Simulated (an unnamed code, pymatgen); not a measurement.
# Powder pattern of CuNi₃As

Space group Pm-3m (no. 221), a = 4.2268 Å.

| site | atom | x | y | z |
| --- | --- | --- | --- | --- |
| 1b | As | 1/2 | 1/2 | 1/2 |
| 1a | Cu | 0 | 0 | 0 |
| 3c | Ni | 1/2 | 0 | 1/2 |

A made-up structure: cell and coordinates come from a PBEsol relaxation of a made-up starting structure.

Predict the lines for neutrons of λ = 1.909 Å, 0° to 90° (lines of intensity 0.1 or more), with isotropic B of 0.51 Å² (As), 0.53 Å² (Cu) and 0.69 Å² (Ni).

| 2θ (°) | d (Å) | I | hkl |
| --- | --- | --- | --- |
| 26.102 | 4.2268 | 14.7 | 100 |
| 37.248 | 2.9888 | 2.9 | 110 |
| 46.050 | 2.4403 | 81.3 | 111 |
| 53.698 | 2.1134 | 92.6 | 200 |
| 60.656 | 1.8903 | 12.3 | 210 |
| 67.166 | 1.7256 | 2.2 | 211 |
| 79.393 | 1.4944 | 100.0 | 220 |
| 85.291 | 1.4089 | 9.2 | 221, 300 |

The strongest lines are 220 at 79.39°, 200 at 53.70° and 111 at 46.05°. These are simulated lines (pymatgen; kinematic powder neutron diffraction, constant wavelength, bound coherent scattering lengths of natural elements, Lorentz factor 1/(sin² θ cos θ), nuclear scattering alone).

Intensity goes as |F|² × multiplicity × Lorentz factor, with F = Σ b exp(−B s²) × Σ exp 2πi(hx + ky + lz) over the elements, s = sin θ/λ (b in fm):

| hkl | s (Å⁻¹) | As: b·T × phase sum | Cu: b·T × phase sum | Ni: b·T × phase sum | abs F | m | L | I |
| --- | --- | --- | --- | --- | --- | --- | --- | --- |
| 220 | 0.335 | 6.21 × (1.00) | 7.27 × (1.00) | 9.53 × (3.00) | 42.1 | 12 | 3.2 | 100.0 |
| 210 | 0.265 | 6.35 × (-1.00) | 7.44 × (1.00) | 9.81 × (-1.00) | 8.7 | 24 | 4.5 | 12.3 |
| 200 | 0.237 | 6.39 × (1.00) | 7.49 × (1.00) | 9.91 × (3.00) | 43.6 | 6 | 5.5 | 92.6 |

For 220, |F| is 100 % of what all atoms in phase would give; for 210 it is 20 %.

What the underlying runs cost (CuNi3As), all on 4 threads of Intel Xeon Platinum 8559C (Emerald Rapids), shared host:

| program | run | level | atoms | k-mesh | cutoff | wall time |
| --- | --- | --- | --- | --- | --- | --- |
| pymatgen | neutron powder pattern | – | – | – | – | 1.1 s |
| unnamed code | cell relaxation | PBEsol, spin-polarised | 5 | 7×7×7 | 420 eV | 19 s |

[A formula made up here can match a known compound.]
